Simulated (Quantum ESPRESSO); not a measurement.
# 2H-MoSe2, 2 layers, AA' stacking: a series in biaxial strain, part 2 of 7

Aim: how the results for 2H-MoSe2, 2 layers, AA' stacking change with biaxial strain.

Quantum ESPRESSO 7.5; plane-wave DFT, PBE, GBRV ultrasoft pseudopotentials.

So far. Step 2 (Variable-cell relaxation of the reference):  The last row is no step: it is a fresh SCF in the final cell with a new plane-wave basis, +1 meV from the row before.

### Step 3. Relaxing the ions, -4 %

Level of this step: plane-wave DFT, PBE-D3(BJ), GBRV ultrasoft pseudopotentials (Quantum ESPRESSO).

m0.relax.in reads:

```
&control
  prefix = 'm0.relax'
  outdir = './out'
  pseudo_dir = './pseudo'
  nstep = 40
  forc_conv_thr = 0.0003
  calculation = 'relax'
  tstress = .true.
/
&system
  ibrav = 0
  nat = 6
  ntyp = 2
  ecutwfc = 50
  ecutrho = 250
  vdw_corr = 'grimme-d3'
  dftd3_version = 4
  occupations = 'smearing'
  smearing = 'fd'
  degauss = 0.002
/
&electrons
  conv_thr = 1e-09
  mixing_beta = 0.4
  electron_maxstep = 120
  mixing_mode = 'plain'
/
&ions
/
ATOMIC_SPECIES
  Se  78.9710  se_pbe_v1.uspp.F.UPF
  Mo  95.9500  mo_pbe_v1.uspp.F.UPF
CELL_PARAMETERS angstrom
  3.15058509024000 0.00000000000000 0.00000000000000
  -1.57529254560000 2.72848672512000 0.00000000000000
  0.00000000000000 0.00000000000000 25.26212734700000
ATOMIC_POSITIONS crystal
  Se  0.333333333300 0.666666666700 0.306469707300
  Mo  0.000000000000 0.000000000000 0.372732722200
  Se  0.333333333300 0.666666666700 0.439001827800
  Se  0.000000000000 0.000000000000 0.560998172200
  Mo  0.333333333300 0.666666666700 0.627267277800
  Se  0.000000000000 0.000000000000 0.693530292700
K_POINTS automatic
  12 12 1 0 0 0
```

Started as:

```
OMP_NUM_THREADS=1 mpirun -n 4 pw.x -nk 4 -in m0.relax.in > m0.relax.out
```

The log of the run:

```text
[banner, memory and clock lines left out]
Program PWSCF v.7.5 starts
[citation notice left out]

[...]
Message from routine setup:
[...]
bravais-lattice index     =            0
     lattice parameter (alat)  =       5.9537  a.u.
     unit-cell volume          =    1465.4789 (a.u.)^3
     number of atoms/cell      =            6
     number of atomic types    =            2
     number of electrons       =        52.00
     number of Kohn-Sham states=           31
     kinetic-energy cutoff     =      50.0000  Ry
     charge density cutoff     =     250.0000  Ry
     scf convergence threshold =      1.0E-09
     mixing beta               =       0.4000
     number of iterations used =            8  plain     mixing
     energy convergence thresh.=      1.0E-04
     force convergence thresh. =      3.0E-04
     Exchange-correlation= SLA  PW   PBE  PBE
                           (   1   4   3   4   0   0   0)
     nstep                     =           40

[...]
PseudoPot. # 1 for Se read from file:
     ./pseudo/se_pbe_v1.uspp.F.UPF
     Pseudo is Ultrasoft + core correction, Zval =  6.0
     Generated by new atomic code, or converted to UPF format
     Using radial grid of  877 points,  6 beta functions with:
                l(1) =   0
                l(2) =   0
                l(3) =   1
                l(4) =   1
                l(5) =   2
                l(6) =   2
     Q(r) pseudized with  8 coefficients,  rinner =    1.300   1.300   1.300
                                                       1.300   1.300

     PseudoPot. # 2 for Mo read from file:
     ./pseudo/mo_pbe_v1.uspp.F.UPF
     Pseudo is Ultrasoft + core correction, Zval = 14.0
     Generated by new atomic code, or converted to UPF format
     Using radial grid of  889 points,  6 beta functions with:
                l(1) =   0
                l(2) =   0
                l(3) =   1
                l(4) =   1
                l(5) =   2
                l(6) =   2
     Q(r) pseudized with  6 coefficients,  rinner =    1.000   1.000   1.000
                                                       1.000   1.000

     atomic species   valence    mass     pseudopotential
     Se                6.00    78.97100     Se( 1.00)
     Mo               14.00    95.95000     Mo( 1.00)

     12 Sym. Ops., with inversion, found ( 6 have fractional translation)

[...]
number of k points=    19  Fermi-Dirac smearing, width (Ry)=  0.0020
[...]
Dense  grid:    97519 G-vectors     FFT dimensions: (  30,  30, 243)

     Smooth grid:    70229 G-vectors     FFT dimensions: (  27,  27, 216)

     Initial potential from superposition of free atoms

     starting charge      51.9976, renormalised to      52.0000

     negative rho (up, down):  2.486E-03 0.000E+00
     Starting wfcs are   42 randomized atomic wfcs

     per-process dynamical memory:    91.0 Mb

     Self-consistent Calculation

     iteration #  1     ecut=    50.00 Ry     beta= 0.40
     Davidson diagonalization with overlap
     ethr =  1.00E-02,  avg # of iterations =  2.0

     negative rho (up, down):  2.548E-03 0.000E+00

     total energy              =    -453.26717819 Ry
     estimated scf accuracy    <       0.63995591 Ry

     iteration #  2     ecut=    50.00 Ry     beta= 0.40
[...]
negative rho (up, down):  2.440E-03 0.000E+00

[...]
total energy              =    -453.33756802 Ry
     estimated scf accuracy    <       1.69089828 Ry

     iteration #  3     ecut=    50.00 Ry     beta= 0.40
[...]
negative rho (up, down):  2.463E-03 0.000E+00

[...]
total energy              =    -453.51670346 Ry
     estimated scf accuracy    <       0.02676043 Ry

     iteration #  4     ecut=    50.00 Ry     beta= 0.40
[...]
negative rho (up, down):  2.496E-03 0.000E+00

[...]
total energy              =    -453.52252496 Ry
     estimated scf accuracy    <       0.18744992 Ry

     iteration #  5     ecut=    50.00 Ry     beta= 0.40
[...]
negative rho (up, down):  2.516E-03 0.000E+00

[...]
total energy              =    -453.52789570 Ry
     estimated scf accuracy    <       0.02840706 Ry

     iteration #  6     ecut=    50.00 Ry     beta= 0.40
[...]
negative rho (up, down):  2.541E-03 0.000E+00

[...]
total energy              =    -453.52876715 Ry
     estimated scf accuracy    <       0.00363322 Ry

[...]
iteration # 13     ecut=    50.00 Ry     beta= 0.40
[...]
negative rho (up, down):  2.547E-03 0.000E+00

[...]
total energy              =    -453.53044286 Ry
     estimated scf accuracy    <       0.00000005 Ry

     iteration # 14     ecut=    50.00 Ry     beta= 0.40
[...]
negative rho (up, down):  2.547E-03 0.000E+00

[...]
total energy              =    -453.53044287 Ry
     estimated scf accuracy    <       0.00000001 Ry

     iteration # 15     ecut=    50.00 Ry     beta= 0.40
[...]
negative rho (up, down):  2.547E-03 0.000E+00

[...]
total energy              =    -453.53044287 Ry
     estimated scf accuracy    <          5.0E-09 Ry

     iteration # 16     ecut=    50.00 Ry     beta= 0.40
[...]
negative rho (up, down):  2.547E-03 0.000E+00

[...]
End of self-consistent calculation

          k = 0.0000 0.0000 0.0000 (  8807 PWs)   bands (ev):

   -57.2871 -57.2871 -31.5565 -31.5565 -31.2054 -31.2054 -31.2054 -31.2054
   -11.5369 -11.3608 -10.4765 -10.2322  -2.8912  -2.2667   0.4565   1.3283
     1.3283   1.3350   1.3350   1.6759   2.4495   2.4495   2.4714   2.4714
     2.5033   3.3712   6.7290   6.7290   6.7769   6.7769   6.9639

          k = 0.0000 0.0962 0.0000 (  8799 PWs)   bands (ev):

   -57.2842 -57.2842 -31.5504 -31.5503 -31.2341 -31.2341 -31.2119 -31.2119
   -11.4208 -11.2452 -10.4076 -10.1695  -2.7558  -2.1306   0.3245   1.0467
     1.0595   1.3400   1.4448   1.4548   2.2625   2.2879   2.3763   2.5383
     2.5942   3.3365   6.4282   6.4364   6.4756   6.5235   6.7364

[...]
the Fermi energy is     4.0721 ev

!    total energy              =    -453.53044287 Ry
     estimated scf accuracy    <          1.9E-10 Ry
     smearing contrib. (-TS)   =      -0.00000000 Ry
     internal energy E=F+TS    =    -453.53044287 Ry

     The total energy is F=E-TS. E is the sum of the following terms:
     one-electron contribution =   -2602.18903485 Ry
     hartree contribution      =    1310.66313731 Ry
     xc contribution           =    -158.13362022 Ry
     ewald contribution        =     996.31511068 Ry
     DFT-D3 Dispersion         =      -0.18603580 Ry

     convergence has been achieved in  16 iterations

     negative rho (up, down):  2.547E-03 0.000E+00

     Forces acting on atoms (cartesian axes, Ry/au):

     atom    1 type  1   force =     0.00000000    0.00000000   -0.03446629
     atom    2 type  2   force =     0.00000000    0.00000000   -0.00011211
     atom    3 type  1   force =     0.00000000   -0.00000000    0.03395099
     atom    4 type  1   force =     0.00000000    0.00000000   -0.03395099
     atom    5 type  2   force =     0.00000000    0.00000000    0.00011211
     atom    6 type  1   force =     0.00000000   -0.00000000    0.03446629

     Total force =     0.068419     Total SCF correction =     0.000089

     Computing stress (Cartesian axis) and pressure

     negative rho (up, down):  2.547E-03 0.000E+00
          total   stress  (Ry/bohr**3)                   (kbar)     P=       60.66
   0.00046956   0.00000000   0.00000000           69.07        0.00        0.00
   0.00000000   0.00046956   0.00000000            0.00       69.07        0.00
   0.00000000   0.00000000   0.00029800            0.00        0.00       43.84

     BFGS Geometry Optimization
     Energy error            =      4.7E-03 Ry
     Gradient error          =      3.4E-02 Ry/Bohr

     number of scf cycles    =   1
     number of bfgs steps    =   0

     energy             new  =    -453.5304428724 Ry

     new trust radius        =       0.0344662858 bohr
     new conv_thr            =       0.0000000010 Ry

ATOMIC_POSITIONS (crystal)
Se               0.3333333333        0.6666666667        0.3057477264
Mo               0.0000000000        0.0000000000        0.3727303738
Se               0.3333333333        0.6666666667        0.4397130145
Se               0.0000000000        0.0000000000        0.5602869855
Mo               0.3333333333        0.6666666667        0.6272696262
Se              -0.0000000000       -0.0000000000        0.6942522736

[...]
NEW-OLD atomic charge density approx. for the potential

     negative rho (up, down):  2.531E-03 0.000E+00

     per-process dynamical memory:   101.1 Mb

[...]
!    total energy              =    -453.53419397 Ry
[...]
Total force =     0.041442     Total SCF correction =     0.000073
[...]
number of bfgs steps    =   1
[...]
energy             new  =    -453.5341939747 Ry
[...]
new trust radius        =       0.0379129143 bohr
[...]
!    total energy              =    -453.53622855 Ry
[...]
Total force =     0.013651     Total SCF correction =     0.000033
[...]
number of bfgs steps    =   2
[...]
energy             new  =    -453.5362285539 Ry
[...]
new trust radius        =       0.0193466822 bohr
[...]
!    total energy              =    -453.53648688 Ry
[...]
Total force =     0.002134     Total SCF correction =     0.000014
[...]
number of bfgs steps    =   3
[...]
energy             new  =    -453.5364868819 Ry
[...]
new trust radius        =       0.0018163958 bohr
[...]
!    total energy              =    -453.53649186 Ry
[...]
Total force =     0.002088     Total SCF correction =     0.000007
[...]
number of bfgs steps    =   4
[...]
energy             new  =    -453.5364918635 Ry
[...]
new trust radius        =       0.0019980354 bohr
[...]
!    total energy              =    -453.53649835 Ry
[...]
Total force =     0.002142     Total SCF correction =     0.000011
[...]
number of bfgs steps    =   5
[...]
energy             new  =    -453.5364983546 Ry
[...]
new trust radius        =       0.0029970532 bohr
[...]
!    total energy              =    -453.53650891 Ry
[...]
!    total energy              =    -453.53652523 Ry
[...]
Total force =     0.002418     Total SCF correction =     0.000003
[...]
number of bfgs steps    =   7
[...]
energy             new  =    -453.5365252259 Ry
[...]
new trust radius        =       0.0067433696 bohr
[...]
!    total energy              =    -453.53654929 Ry
[...]
Total force =     0.002629     Total SCF correction =     0.000005
[...]
number of bfgs steps    =   8
[...]
energy             new  =    -453.5365492890 Ry
[...]
new trust radius        =       0.0101150544 bohr
[...]
Self-consistent Calculation

     iteration #  1     ecut=    50.00 Ry     beta= 0.40
     Davidson diagonalization with overlap
     ethr =  1.00E-06,  avg # of iterations =  5.0

     Threshold (ethr) on eigenvalues was too large:
     Diagonalizing with lowered threshold

     Davidson diagonalization with overlap
     ethr =  1.94E-08,  avg # of iterations =  5.7

     negative rho (up, down):  2.580E-03 0.000E+00

     total energy              =    -453.53657027 Ry
     estimated scf accuracy    <       0.00003205 Ry

[...]
iteration #  9     ecut=    50.
```

Wall time 11 min (4 MPI ranks of Arm Neoverse V1, shared host); peak memory 0.87 GiB; 46 min of CPU time.

Step by step:

```
step  energy less that of the first step (eV)  largest force (eV/Å)
   1                                   0.0000                0.8862
   2                                  -0.0510                0.5439
   3                                  -0.0787                0.1924
   4                                  -0.0822                0.0276
   5                                  -0.0823                0.0239
   6                                  -0.0824                0.0291
   7                                  -0.0825                0.0342
   8                                  -0.0828                0.0391
   9                                  -0.0831                0.0438
  10                                  -0.0835                0.0476
  11                                  -0.0842                0.0490
  12                                  -0.0848                0.0453
  13                                  -0.0853                0.0311
  14                                  -0.0854                0.0200
  15                                  -0.0854                0.0064
```

The atoms that moved most (Å):

```
atom     dx     dy      dz  length
 Se6  0.000  0.000   0.106   0.106
 Se1  0.000  0.000  -0.106   0.106
 Mo5  0.000  0.000   0.056   0.056
 Mo2  0.000  0.000  -0.056   0.056
 Se3  0.000  0.000  -0.007   0.007
 Se4  0.000  0.000   0.007   0.007
```

The relaxation lowers the energy by 14 meV an atom.

Numbers from this step:

| Property | Result |
| --- | --- |
| free energy | -6170.6814 eV |
| Fermi energy | 4.056 eV |

### Step 4. Self-consistent run, -4 %

The self-consistent run of this member.

Level of this step: plane-wave DFT, PBE, GBRV ultrasoft pseudopotentials (Quantum ESPRESSO 7.5).

m0.scf.in reads:

```
&control
  prefix = 'm0.scf'
  outdir = './out'
  pseudo_dir = './pseudo'
  calculation = 'scf'
  tprnfor = .true.
/
&system
  ibrav = 0
  nat = 6
  ntyp = 2
  ecutwfc = 40
  ecutrho = 200
  occupations = 'smearing'
  smearing = 'fd'
  degauss = 0.002
  nbnd = 30
/
&electrons
  conv_thr = 1e-09
  mixing_beta = 0.4
  electron_maxstep = 120
  mixing_mode = 'plain'
/
ATOMIC_SPECIES
  Se  78.9710  se_pbe_v1.uspp.F.UPF
  Mo  95.9500  mo_pbe_v1.uspp.F.UPF
CELL_PARAMETERS angstrom
  3.15058509024000 0.00000000000000 0.00000000000000
  -1.57529254560000 2.72848672512000 0.00000000000000
  0.00000000000000 0.00000000000000 25.26212734700000
ATOMIC_POSITIONS crystal
  Se  0.333333333300 0.666666666700 0.302277329500
  Mo  0.000000000000 0.000000000000 0.370498453000
  Se  0.333333333300 0.666666666700 0.438739786200
  Se  0.000000000000 0.000000000000 0.561260213800
  Mo  0.333333333300 0.666666666700 0.629501547000
  Se  0.000000000000 0.000000000000 0.697722670500
K_POINTS automatic
  12 12 1 0 0 0
```

Started as:

```
OMP_NUM_THREADS=1 mpirun -n 4 pw.x -nk 4 -in m0.scf.in > m0.scf.out
```

The log of the run:

```text
[banner, memory and clock lines left out]
Program PWSCF v.7.5 starts
[citation notice left out]

[...]
Message from routine setup:
[...]
bravais-lattice index     =            0
     lattice parameter (alat)  =       5.9537  a.u.
     unit-cell volume          =    1465.4789 (a.u.)^3
     number of atoms/cell      =            6
     number of atomic types    =            2
     number of electrons       =        52.00
     number of Kohn-Sham states=           30
     kinetic-energy cutoff     =      40.0000  Ry
     charge density cutoff     =     200.0000  Ry
     scf convergence threshold =      1.0E-09
     mixing beta               =       0.4000
     number of iterations used =            8  plain     mixing
     Exchange-correlation= SLA  PW   PBE  PBE
                           (   1   4   3   4   0   0   0)

[...]
PseudoPot. # 1 for Se read from file:
     ./pseudo/se_pbe_v1.uspp.F.UPF
     Pseudo is Ultrasoft + core correction, Zval =  6.0
     Generated by new atomic code, or converted to UPF format
     Using radial grid of  877 points,  6 beta functions with:
                l(1) =   0
                l(2) =   0
                l(3) =   1
                l(4) =   1
                l(5) =   2
                l(6) =   2
     Q(r) pseudized with  8 coefficients,  rinner =    1.300   1.300   1.300
                                                       1.300   1.300

     PseudoPot. # 2 for Mo read from file:
     ./pseudo/mo_pbe_v1.uspp.F.UPF
     Pseudo is Ultrasoft + core correction, Zval = 14.0
     Generated by new atomic code, or converted to UPF format
     Using radial grid of  889 points,  6 beta functions with:
                l(1) =   0
                l(2) =   0
                l(3) =   1
                l(4) =   1
                l(5) =   2
                l(6) =   2
     Q(r) pseudized with  6 coefficients,  rinner =    1.000   1.000   1.000
                                                       1.000   1.000

     atomic species   valence    mass     pseudopotential
     Se                6.00    78.97100     Se( 1.00)
     Mo               14.00    95.95000     Mo( 1.00)

     12 Sym. Ops., with inversion, found ( 6 have fractional translation)

[...]
number of k points=    19  Fermi-Dirac smearing, width (Ry)=  0.0020
[...]
Dense  grid:    70229 G-vectors     FFT dimensions: (  27,  27, 216)

     Smooth grid:    49843 G-vectors     FFT dimensions: (  24,  24, 200)

     Initial potential from superposition of free atoms

     starting charge      51.9976, renormalised to      52.0000

     negative rho (up, down):  2.530E-03 0.000E+00
     Starting wfcs are   42 randomized atomic wfcs

     per-process dynamical memory:    63.0 Mb

     Self-consistent Calculation

     iteration #  1     ecut=    40.00 Ry     beta= 0.40
     Davidson diagonalization with overlap
     ethr =  1.00E-02,  avg # of iterations =  2.0

     negative rho (up, down):  2.606E-03 0.000E+00

     total energy              =    -453.06433890 Ry
     estimated scf accuracy    <       0.67775831 Ry

     iteration #  2     ecut=    40.00 Ry     beta= 0.40
[...]
negative rho (up, down):  2.528E-03 0.000E+00

[...]
total energy              =    -453.12963981 Ry
     estimated scf accuracy    <       2.07954317 Ry

     iteration #  3     ecut=    40.00 Ry     beta= 0.40
[...]
negative rho (up, down):  2.559E-03 0.000E+00

[...]
total energy              =    -453.33050509 Ry
     estimated scf accuracy    <       0.03528965 Ry

     iteration #  4     ecut=    40.00 Ry     beta= 0.40
[...]
negative rho (up, down):  2.595E-03 0.000E+00

[...]
total energy              =    -453.34812030 Ry
     estimated scf accuracy    <       0.23565504 Ry

     iteration #  5     ecut=    40.00 Ry     beta= 0.40
[...]
negative rho (up, down):  2.610E-03 0.000E+00

[...]
total energy              =    -453.34894447 Ry
     estimated scf accuracy    <       0.07282542 Ry

     iteration #  6     ecut=    40.00 Ry     beta= 0.40
[...]
negative rho (up, down):  2.639E-03 0.000E+00

[...]
total energy              =    -453.34602039 Ry
     estimated scf accuracy    <       0.01982707 Ry

[...]
iteration # 14     ecut=    40.00 Ry     beta= 0.40
[...]
negative rho (up, down):  2.642E-03 0.000E+00

[...]
total energy              =    -453.35122442 Ry
     estimated scf accuracy    <       0.00000005 Ry

     iteration # 15     ecut=    40.00 Ry     beta= 0.40
[...]
negative rho (up, down):  2.642E-03 0.000E+00

[...]
total energy              =    -453.35122442 Ry
     estimated scf accuracy    <          8.1E-09 Ry

     iteration # 16     ecut=    40.00 Ry     beta= 0.40
[...]
negative rho (up, down):  2.642E-03 0.000E+00

[...]
total energy              =    -453.35122443 Ry
     estimated scf accuracy    <          3.3E-09 Ry

     iteration # 17     ecut=    40.00 Ry     beta= 0.40
[...]
negative rho (up, down):  2.642E-03 0.000E+00

[...]
End of self-consistent calculation

          k = 0.0000 0.0000 0.0000 (  6163 PWs)   bands (ev):

   -57.2775 -57.2775 -31.5259 -31.5259 -31.1704 -31.1704 -31.1704 -31.1704
   -11.3846 -11.2056 -10.4495 -10.2134  -2.7379  -2.1192   0.3858   1.5766
     1.6067   1.6067   1.6131   1.6131   2.4036   2.6850   2.6850   2.7060
     2.7060   3.2137   6.7238   6.7239   6.7796   6.7796

          k = 0.0000 0.0962 0.0000 (  6189 PWs)   bands (ev):

   -57.2746 -57.2746 -31.5201 -31.5201 -31.1981 -31.1981 -31.1767 -31.1767
   -11.2700 -11.0916 -10.3765 -10.1461  -2.6006  -1.9803   0.2917   1.3094
     1.3308   1.3539   1.7214   1.7310   2.3984   2.4999   2.5245   2.6450
     2.6697   3.2195   6.3638   6.3976   6.4220   6.4494

[...]
the Fermi energy is     4.0551 ev

!    total energy              =    -453.35122443 Ry
     estimated scf accuracy    <          5.9E-10 Ry
     smearing contrib. (-TS)   =      -0.00000000 Ry
     internal energy E=F+TS    =    -453.35122443 Ry

     The total energy is F=E-TS. E is the sum of the following terms:
     one-electron contribution =   -2522.72368684 Ry
     hartree contribution      =    1270.99906537 Ry
     xc contribution           =    -157.96925663 Ry
     ewald contribution        =     956.34265366 Ry

     convergence has been achieved in  17 iterations

     negative rho (up, down):  2.642E-03 0.000E+00

     Forces acting on atoms (cartesian axes, Ry/au):

     atom    1 type  1   force =     0.00000000   -0.00000000   -0.00510256
     atom    2 type  2   force =    -0.00000000   -0.00000000   -0.00223312
     atom    3 type  1   force =     0.00000000    0.00000000   -0.00003528
     atom    4 type  1   force =     0.00000000    0.00000000    0.00003528
     atom    5 type  2   force =     0.00000000   -0.00000000    0.00223312
     atom    6 type  1   force =     0.00000000   -0.00000000    0.00510256

     Total force =     0.007877     Total SCF correction =     0.000083

[...]
```

It took 42 s on 4 MPI ranks; peak memory 0.46 GiB.

This step gave:

```
free energy                          : -6168.1576 eV
Fermi energy                         : 4.055 eV
valence top, on the run's zero       : 3.510 eV
conduction bottom, on the run's zero : 4.608 eV
gap by band count                    : 1.098 eV
```

(Part 2 of 7 ends here.)

[Logs are printed without paths, hosts, clocks, repeated set-up lines and the standing remarks that a program may print on its own settings, such as how far it seeks lower states.]

[Hosts, paths, dates, database ids (printed as entryN), source tags and the programs' standing remarks are cut or masked in the printed files.]

[Maps of the electrostatic potential energy from the unnamed code leave out the sawtooth potential of an applied field or a dipole correction, so their vacuum need not be flat; planar profiles and work functions include it.]
